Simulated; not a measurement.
# 1T-HfO2 on Mg(0001): work function and capacitance

Wanted: Δφ, ε and EOT of 1T-HfO2 on Mg(0001).

Method: plane-wave DFT, PBE, built-in PAW, in the first sound run; inputs show where later runs differ.

## Step 1: The structure

The cell holds 4 atoms: 4 Mg. Cell: a = 3.240 Å, b = 3.240 Å, c = 25.762 Å, α = 90.0°, β = 90.0°, γ = 120.0°. Vacuum lies along c.

## Step 2: The bare metal

The metal alone, strained to the film's lattice, gives the work function from which the change is counted. The dipole correction removes the false field that a one-sided slab makes across the periodic vacuum, so each face gets a flat vacuum level of its own.

The input, input.yaml:

```yaml
crystal:
  lattice:
    - [3.24, 0.0, 0.0]
    - [-1.62, 2.8059223083, 0.0]
    - [0.0, 0.0, 25.7615835016]
  atoms:
    - { symbol: Mg, position: [0.33333333, 0.66666667, 0.3493574065] }
    - { symbol: Mg, position: [0.0, 0.0, 0.4497858022] }
    - { symbol: Mg, position: [0.33333333, 0.66666667, 0.5502141978] }
    - { symbol: Mg, position: [0.0, 0.0, 0.6506425935] }
kpoints:
  mp_grid: { grid: [12, 12, 1] }
hamiltonian:
  xc: pbe
scf:
  occupations: { method: fermi_dirac, width: 0.1 }
  convergence: { dr2_threshold: 1.0e-09 }
efield:
  axis: 3
  dipole_correction: true
  ramp_position: 0.97
  ramp_width: 0.06
relax:
  f_tol: 0.01
  max_steps: 90
  constraints: [{ sites: [0, 1] }]
output:
  write_potential: true
  write_density: true
  volumetric_format: npy
```

On the command line:

```sh
$ dft run input.yaml --threads 4 --pin off --max-ram 6144MiB --backend cpu --events-out ev --progress --plain --runs-dir out
```

Numbers of over 12 decimals in the logs are rounded to 6 here.

The program printed:

```text
Engine: dft, aarch64-unknown-linux-gnu
Pseudopotentials: kind: paw
Pseudopotential: Mg, paw, valence charge 10, recommended cutoff 420 eV (normal), Mg.paw
Functional definition: PBE
  parameter kappa = 0.804
  parameter beta = 0.066725
  exchange = pbe_x(kappa = kappa, mu = beta*pi^2/3)
  correlation = pbe_c(beta = beta)
Crystal: 4 atoms, lattice volume = 234.203 Å³
Basis set: ecut = 420 eV, 4683 PW (Γ), exchange–correlation on 48×48×360 points (8 copies of the dense FFT grid, shifted against one another)
Bands: 24, of which v1, the nominal top of the filled ones, is band 20 counted from 1 (19 counted from 0)
Symmetry: 6 space group operations
k-points: 19 of 144 (time reversal used)
Non-local potential: Mg, projectors of the file, l = 0: 3, l = 1: 2, l = 2: 1
PAW form: soft (Blöchl's): semilocal exchange-correlation on the pseudo side does not see the compensation charge
PAW one-centre angular grid: Mg, 110 points (default); XC on 64 Gauss nodes
Initial density: superposition of atomic densities (neutral atoms: chi_scale 0, normalization atom), corrected by the library's trained network
Initial wavefunctions: pseudopotential atomic-orbital guess
Functional: x = pbe(κ = 0.804, μ = 0.219515), c = pbe(β = 0.066725)
SCF iter   1: F=—  HF=-7694.585802 eV  |F-HF|=—  |Δ(HF+E_count)|=         —  Δρ=7.42e-4  dr2=5.51e-3  ethr=1.77e-3  p=-0.000 e·Å  D=-1.34e-15 V/Å  ΔV_dip=0.00 eV  dr2_dipole=1.67e-9  V_vac-E_F(+/−)=3.79/3.79 eV  ⟨swp⟩=7.9  Hψ=2459  notcnv=0
efield: sawtooth ramp at fractional position 0.9700 (set: `efield.ramp_position`, or a place that a band, a saddle search or an elastic batch's reference lends), width 0.0600; the density the first Hamiltonian is built on has a dipole p = -0.000 e·Å; the dipole correction subtracts the counter field D = -1.34e-15 V/Å, which shifts the + side's vacuum level by +0.00 eV against the − side's; the planar-averaged density in the ramp window peaks in size at 1.4e-5 e/Å³
preconditioner: auto → LDOS  [metal: Δε(μ)=0.058 eV  Ē_g=4.512 eV  σ=0.100 eV  W_gap=0.14  n_scr=16 (ndim 8)  ℏωp=6.9 eV  f_vac=0.528  D(μ)=2.40/eV (n_scr^D=10)  β→1.0]
SCF iter   2: F=—  HF=-7694.586254 eV  |F-HF|=—  |Δ(HF+E_count)|=   4.53e-4  Δρ=2.90e-4  dr2=4.54e-4  ethr=1.38e-5  p=-0.000 e·Å  D=-2.25e-6 V/Å  ΔV_dip=0.00 eV  dr2_dipole=6.45e-10  V_vac-E_F(+/−)=3.81/3.81 eV  ⟨swp⟩=2.1  Hψ=705  notcnv=0
SCF iter   3: F=—  HF=-7694.586263 eV  |F-HF|=—  |Δ(HF+E_count)|=   9.08e-6  Δρ=9.85e-5  dr2=5.19e-5  ethr=1.14e-6  p=-0.000 e·Å  D=-6.86e-7 V/Å  ΔV_dip=0.00 eV  dr2_dipole=1.06e-10  V_vac-E_F(+/−)=3.79/3.79 eV  ⟨swp⟩=2.3  Hψ=639  notcnv=0
SCF iter   4: F=—  HF=-7694.586275 eV  |F-HF|=—  |Δ(HF+E_count)|=   1.18e-5  Δρ=2.73e-5  dr2=4.94e-6  ethr=1.30e-7  p=-0.000 e·Å  D=-1.71e-7 V/Å  ΔV_dip=0.00 eV  dr2_dipole=1.79e-11  V_vac-E_F(+/−)=3.78/3.78 eV  ⟨swp⟩=2.0  Hψ=532  notcnv=0
SCF iter   5: F=—  HF=-7694.586276 eV  |F-HF|=—  |Δ(HF+E_count)|=   5.89e-7  Δρ=6.52e-6  dr2=4.31e-7  ethr=1.24e-8  p=-0.000 e·Å  D=-1.69e-8 V/Å  ΔV_dip=0.00 eV  dr2_dipole=1.41e-12  V_vac-E_F(+/−)=3.78/3.78 eV  ⟨swp⟩=2.1  Hψ=513  notcnv=0
SCF iter   6: F=—  HF=-7694.586253 eV  |F-HF|=—  |Δ(HF+E_count)|=   2.26e-5  Δρ=1.75e-6  dr2=1.56e-8  ethr=1.08e-9  p=0.000 e·Å  D=7.03e-9 V/Å  ΔV_dip=-0.00 eV  dr2_dipole=7.10e-13  V_vac-E_F(+/−)=3.78/3.78 eV  ⟨swp⟩=2.6  Hψ=728  notcnv=0
SCF iter   7: F=-7694.586253 eV  HF=-7694.586253 eV  |F-HF|=5.69e-10  |Δ(HF+E_count)|=   5.16e-9  Δρ=5.25e-7  dr2=6.75e-10  ethr=2.50e-12  p=-0.000 e·Å  D=-1.92e-9 V/Å  ΔV_dip=0.00 eV  dr2_dipole=3.03e-16  V_vac-E_F(+/−)=3.78/3.78 eV  ⟨swp⟩=6.5  Hψ=2802  notcnv=0
SCF 1 converged in 7 iterations: F = -7694.586253 eV  dr2 = 6.75e-10
  greatest PAW one-centre occupation: 1.000 electrons in one spin orbital (limit 2), on the Mg atom at site 2 (counted from 0), in its partial waves of l = 0
relax step   1: F+E_penalty+E_count = -7694.58625319 eV  Δ(F+E_penalty+E_count) = +0.000e0 eV  max|allowed force component| = 4.367e-2 eV/Å  Δτ_max = 0.0000 Å  (7 SCF iters, accepted)
Initial density: handed on by an earlier stage of this run
Initial wavefunctions: those handed on with the density
iter 1 solved again at ethr=6.47e-6 eV; its pass at ethr=3.10e-3 eV (dr2=2.59e-3 eV) is discarded
SCF iter   1: F=—  HF=-7694.587020 eV  |F-HF|=—  |Δ(HF+E_count)|=         —  Δρ=2.09e-4  dr2=9.14e-4  ethr=6.47e-6  p=-0.000 e·Å  D=-2.89e-8 V/Å  ΔV_dip=0.00 eV  dr2_dipole=4.48e-5  V_vac-E_F(+/−)=3.78/3.78 eV  ⟨swp⟩=2.5  Hψ=1592  notcnv=0
efield: sawtooth ramp at fractional position 0.9700 (set: `efield.ramp_position`, or a place that a band, a saddle search or an elastic batch's reference lends), width 0.0600; the density the first Hamiltonian is built on has a dipole p = -0.000 e·Å; the dipole correction subtracts the counter field D = -2.89e-8 V/Å, which shifts the + side's vacuum level by +0.00 eV against the − side's; the planar-averaged density in the ramp window peaks in size at 5.6e-7 e/Å³
preconditioner: auto → LDOS  [metal: Δε(μ)=0.068 eV  Ē_g=4.498 eV  σ=0.100 eV  W_gap=0.17  n_scr=16 (ndim 8)  ℏωp=6.9 eV  f_vac=0.531  D(μ)=2.40/eV (n_scr^D=10)  β→1.0]
SCF iter   2: F=—  HF=-7694.586963 eV  |F-HF|=—  |Δ(HF+E_count)|=   5.65e-5  Δρ=7.08e-5  dr2=3.79e-5  ethr=2.28e-6  p=-0.000 e·Å  D=-6.78e-5 V/Å  ΔV_dip=0.00 eV  dr2_dipole=1.78e-6  V_vac-E_F(+/−)=3.78/3.78 eV  ⟨swp⟩=2.0  Hψ=501  notcnv=0
SCF iter   3: F=—  HF=-7694.586987 eV  |F-HF|=—  |Δ(HF+E_count)|=   2.34e-5  Δρ=2.08e-5  dr2=4.31e-6  ethr=9.48e-8  p=0.000 e·Å  D=7.09e-5 V/Å  ΔV_dip=-0.00 eV  dr2_dipole=3.47e-10  V_vac-E_F(+/−)=3.78/3.78 eV  ⟨swp⟩=2.0  Hψ=778  notcnv=0
SCF iter   4: F=—  HF=-7694.586985 eV  |F-HF|=—  |Δ(HF+E_count)|=   1.58e-6  Δρ=7.14e-6  dr2=8.09e-7  ethr=1.08e-8  p=0.000 e·Å  D=8.35e-5 V/Å  ΔV_dip=-0.00 eV  dr2_dipole=2.49e-8  V_vac-E_F(+/−)=3.78/3.78 eV  ⟨swp⟩=2.0  Hψ=514  notcnv=0
SCF iter   5: F=—  HF=-7694.586963 eV  |F-HF|=—  |Δ(HF+E_count)|=   2.23e-5  Δρ=2.00e-6  dr2=2.82e-8  ethr=2.02e-9  p=0.000 e·Å  D=1.01e-4 V/Å  ΔV_dip=-0.00 eV  dr2_dipole=2.56e-9  V_vac-E_F(+/−)=3.78/3.78 eV  ⟨swp⟩=2.0  Hψ=494  notcnv=0
SCF iter   6: F=—  HF=-7694.586963 eV  |F-HF|=—  |Δ(HF+E_count)|=   7.10e-9  Δρ=3.70e-7  dr2=1.27e-9  ethr=7.05e-11  p=0.000 e·Å  D=1.09e-4 V/Å  ΔV_dip=-0.00 eV  dr2_dipole=1.35e-10  V_vac-E_F(+/−)=3.78/3.78 eV  ⟨swp⟩=2.0  Hψ=534  notcnv=0
SCF iter   7: F=-7694.586963 eV  HF=-7694.586963 eV  |F-HF|=1.82e-11  |Δ(HF+E_count)|=  2.42e-10  Δρ=8.16e-8  dr2=2.66e-11  ethr=2.50e-12  p=0.000 e·Å  D=1.12e-4 V/Å  ΔV_dip=-0.00 eV  dr2_dipole=7.89e-12  V_vac-E_F(+/−)=3.78/3.78 eV  ⟨swp⟩=7.5  Hψ=2371  notcnv=0
SCF 2 converged in 7 iterations: F = -7694.586963 eV  dr2 = 2.66e-11
  greatest PAW one-centre occupation: 1.000 electrons in one spin orbital (limit 2), on the Mg atom at site 1 (counted from 0), in its partial waves of l = 0
relax step   2: F+E_penalty+E_count = -7694.58696285 eV  Δ(F+E_penalty+E_count) = -7.097e-4 eV  max|allowed force component| = 1.606e-2 eV/Å  Δτ_max = 0.0277 Å  (7 SCF iters, accepted)
SCF iter   1: F=—  HF=-7694.587100 eV  |F-HF|=—  |Δ(HF+E_count)|=         —  Δρ=1.33e-4  dr2=5.94e-4  ethr=8.76e-6  p=0.000 e·Å  D=1.12e-4 V/Å  ΔV_dip=-0.00 eV  dr2_dipole=1.44e-4  V_vac-E_F(+/−)=3.78/3.78 eV  ⟨swp⟩=3.5  Hψ=1029  notcnv=0
efield: sawtooth ramp at fractional position 0.9700 (set: `efield.ramp_position`, or a place that a band, a saddle search or an elastic batch's reference lends), width 0.0600; the density the first Hamiltonian is built on has a dipole p = 0.000 e·Å; the dipole correction subtracts the counter field D = 1.12e-4 V/Å, which shifts the + side's vacuum level by -0.00 eV against the − side's; the planar-averaged density in the ramp window peaks in size at 6.1e-7 e/Å³
preconditioner: auto → LDOS  [metal: Δε(μ)=0.076 eV  Ē_g=4.494 eV  σ=0.100 eV  W_gap=0.19  n_scr=16 (ndim 8)  ℏωp=6.9 eV  f_vac=0.531  D(μ)=2.39/eV (n_scr^D=10)  β→1.0]
SCF iter   2: F=—  HF=-7694.587090 eV  |F-HF|=—  |Δ(HF+E_count)|=   1.04e-5  Δρ=5.24e-5  dr2=1.54e-4  ethr=1.48e-6  p=0.000 e·Å  D=2.95e-4 V/Å  ΔV_dip=-0.01 eV  dr2_dipole=6.70e-5  V_vac-E_F(+/−)=3.78/3.79 eV  ⟨swp⟩=1.2  Hψ=616  notcnv=0
SCF iter   3: F=—  HF=-7694.587090 eV  |F-HF|=—  |Δ(HF+E_count)|=   1.13e-7  Δρ=1.80e-5  dr2=1.60e-5  ethr=3.84e-7  p=0.000 e·Å  D=2.32e-4 V/Å  ΔV_dip=-0.01 eV  dr2_dipole=7.85e-6  V_vac-E_F(+/−)=3.78/3.78 eV  ⟨swp⟩=1.5  Hψ=469  notcnv=0
SCF iter   4: F=—  HF=-7694.587103 eV  |F-HF|=—  |Δ(HF+E_count)|=   1.31e-5  Δρ=4.07e-6  dr2=2.66e-7  ethr=3.99e-8  p=0.000 e·Å  D=1.61e-4 V/Å  ΔV_dip=-0.00 eV  dr2_dipole=1.49e-7  V_vac-E_F(+/−)=3.78/3.78 eV  ⟨swp⟩=1.9  Hψ=505  notcnv=0
SCF iter   5: F=—  HF=-7694.587080 eV  |F-HF|=—  |Δ(HF+E_count)|=   2.27e-5  Δρ=8.23e-7  dr2=6.38e-8  ethr=6.64e-10  p=0.000 e·Å  D=1.75e-4 V/Å  ΔV_dip=-0.00 eV  dr2_dipole=3.63e-8  V_vac-E_F(+/−)=3.78/3.78 eV  ⟨swp⟩=2.0  Hψ=524  notcnv=0
SCF iter   6: F=—  HF=-7694.587080 eV  |F-HF|=—  |Δ(HF+E_count)|=   1.95e-9  Δρ=2.90e-7  dr2=1.65e-9  ethr=1.59e-10  p=0.000 e·Å  D=1.81e-4 V/Å  ΔV_dip=-0.00 eV  dr2_dipole=9.04e-10  V_vac-E_F(+/−)=3.78/3.78 eV  ⟨swp⟩=1.1  Hψ=457  notcnv=0
SCF iter   7: F=-7694.587080 eV  HF=-7694.587080 eV  |F-HF|=1.38e-10  |Δ(HF+E_count)|=  1.27e-11  Δρ=7.91e-8  dr2=1.36e-10  ethr=2.50e-12  p=0.000 e·Å  D=1.83e-4 V/Å  ΔV_dip=-0.00 eV  dr2_dipole=3.17e-11  V_vac-E_F(+/−)=3.78/3.78 eV  ⟨swp⟩=7.8  Hψ=2265  notcnv=0
SCF 3 converged in 7 iterations: F = -7694.587080 eV  dr2 = 1.36e-10
relax step   3: F+E_penalty+E_count = -7694.58708033 eV  Δ(F+E_penalty+E_count) = -1.175e-4 eV  max|allowed force component| = 7.584e-4 eV/Å  Δτ_max = 0.0170 Å  (7 SCF iters, accepted)
NSCF: frozen V_eff on 19 k-points
the band table was solved once a step of the walk had ended and its energy, with any forces and stress, was formed, with the checks that follow a solve (2374 applications of the Hamiltonian). They found nothing against the state; the energy, forces and stress were not computed again (output.eigenvalues in the input reference)
WARN: The output density's exchange-correlation potential varies sharply where the density is thin. Do not read a vacuum level from v_tot or v_xc, or from such a field of the output density. On a cell that repeats whose density bears no net charge and no dipole along the vacuum's axis use v_es (v_loc + v_h of the components); under efield.dipole_correction with no amplitude use v_es + v_field, which holds any externa [...]
SCF converged after 7 iterations
Free energy (F): -7694.587080 eV
Harris-Foulkes:  -7694.587080 eV  (|F-HF|=1.38e-10)
Internal energy: -7694.512640 eV  (E = F + TS)
E sigma→0 (E₀):  -7694.549860 eV
Entropy (-TS):   -0.074441 eV (-18.610 meV/atom)
Fermi energy:    -0.018088 eV
Dipole field:    D = 0.000176 V/Å  (p = 0.000228 e·Å, saw-weighted, corrected)
Work function:   Φ+ = 3.7782 eV   Φ− = 3.7828 eV
Levels:          The Fermi level and band energies are counted from a zero that moves with the ramp; work functions are not
--- Per-component energies (eV) ---
  E_band       = -1657.655700
  E_kinetic    = 297.148867
  E_local      = -31637.414673  (includes V_loc(G=0)·N_el)
  E_nonlocal   = 383.107920
  E_hartree    = 14779.237250
  E_xc         = -111.859313
  E_vxc        = -144.213470  (∫ρ·V_xc dr)
  E_paw        = -1170.861887  (= ΣΔE_a)
  E_vpaw       = -114.758274  (= ΣTr[D̂ρ^β])
  E_aug_tail   = -0.000014  (compensation charges beyond the density's cutoff)
  E_efield     = 0.000000  (sawtooth field / dipole correction)
  E_vefield    = -0.000094  (∫n·V_field dr)
  E_ewald      = 9766.129209
  E_smearing   = -0.074441  (= −TS)
  E_closure    = -0.000000  (closes the sum)
  Σ components = -7694.587080   (vs F -7694.587080, Δ=0.00e0)
--- Forces (eV/Å), atoms counted from 1 ---
  atom   1  Mg     0.00000000    -0.00000000    -0.04295082
  atom   2  Mg    -0.00000000     0.00000000     0.04311692
  atom   3  Mg     0.00000000    -0.00000000    -0.00075839
  atom   4  Mg     0.00000000     0.00000000     0.00059325
  max |Σ_I F_I| component: 9.57e-7 eV/Å
--- Band table (eV; the first three rows and the last of 19) ---
  k-point 0: bands = [... 16 lower, -6.5015, -5.7189, -4.4307, -2.6692, -0.9245, 1.2658, 2.8259, 3.6662]
  k-point 1: bands = [... 16 lower, -6.3683, -5.5867, -4.2995, -2.5388, -0.8006, 1.3909, 2.9535, 3.7954]
  k-point 2: bands = [... 16 lower, -5.9701, -5.1910, -3.9074, -2.1492, -0.4288, 1.7614, 3.3313, 4.1797]
  k-point 18: bands = [... 16 lower, -0.3658, -0.3558, -0.3345, 0.3167, 0.3326, 0.3665, 1.5355, 2.0627]
--- Relaxed structure (3 steps of the walk, 3 accepted, 0 SCFs on fresh bases) ---
  F+E_penalty+E_count = -7694.58708033 eV   max|allowed force component| = 7.584e-4 eV/Å
  atoms:
    - { symbol: Mg, position: [0.333333, 0.666667, 0.349357] }
    - { symbol: Mg, position: [-1.8503717008154225e-17, 2.7755575615628914e-17, 0.4497858022] }
    - { symbol: Mg, position: [0.333333, 0.666667, 0.550556] }
    - { symbol: Mg, position: [-1.6734542849211292e-17, 2.7755575615628914e-17, 0.652378] }
```

It took 4 s on 4 threads of Arm Neoverse V2, shared host; peak memory 0.51 GiB; 15 s of CPU time.

Relaxation path:

```csv
step,energy less that of the first step (eV),largest force component (eV/Å)
1,0.0000,0.0437
2,-0.0007,0.0161
3,-0.0008,0.0008
```

Forces are held to the 6 operations that the run works with; a distortion that breaks them can't arise in this run.

The atoms that moved most (Å):

```csv
atom,dx,dy,dz,length
Mg4,0.000,0.000,0.045,0.045
Mg3,0.000,0.000,0.009,0.009
```

The relaxed structure:

```xyz
4
Lattice="3.2400 0.0000 0.0000 -1.6200 2.8059 0.0000 0.0000 0.0000 25.7616" Properties=species:S:1:pos:R:3
Mg    0.0000    1.8706    9.0000
Mg    0.0000    0.0000   11.5872
Mg    0.0000    1.8706   14.1832
Mg    0.0000    0.0000   16.8063
```

Numbers from this step:

* energy at zero smearing: -7694.5499 eV
* work function, upper face: 3.778 eV
* dipole along the normal: 2.28e-4 e·Å

Running mean over 2.587 and then 5.419 Å of the planar mean; the ramp of the sawtooth is left out. The electron's electrostatic potential energy less the Fermi level by z:

```csv
z (Å),electron's electrostatic potential energy less the Fermi level (eV)
3.5,3.76
4.0,3.73
4.5,3.62
5.0,3.36
5.5,2.85
6.0,2.18
6.5,1.47
7.0,0.755
7.5,0.0403
8.0,-0.671
8.5,-1.38
9.0,-2.07
9.5,-2.74
10.0,-3.33
10.5,-3.73
11.0,-3.89
11.5,-3.93
12.0,-3.93
12.5,-3.91
13.0,-3.89
13.5,-3.89
14.0,-3.89
14.5,-3.88
15.0,-3.81
15.5,-3.56
16.0,-3.07
16.5,-2.45
17.0,-1.77
17.5,-1.07
18.0,-0.371
18.5,0.325
19.0,1.03
19.5,1.75
20.0,2.45
20.5,3.07
21.0,3.48
21.5,3.67
22.0,3.74
22.5,3.77
```

The relaxation took 3 steps and lowered the energy by 8.3e-4 eV; the largest force on the free atoms ends at 7.6e-4 eV/Å.

The work function of the upper face is 3.78 eV.

(Continued in part 2 of 5.)

[Logs are printed without paths, hosts, clocks, repeated set-up lines and the standing remarks that a program may print on its own settings, such as how far it seeks lower states.]

[Hosts, paths, dates, database ids (printed as entryN), source tags and the programs' standing remarks are cut or masked in the printed files.]

[Maps of the electrostatic potential energy from the program leave out the sawtooth potential of an applied field or a dipole correction, so their vacuum need not be flat; planar profiles and work functions include it.]
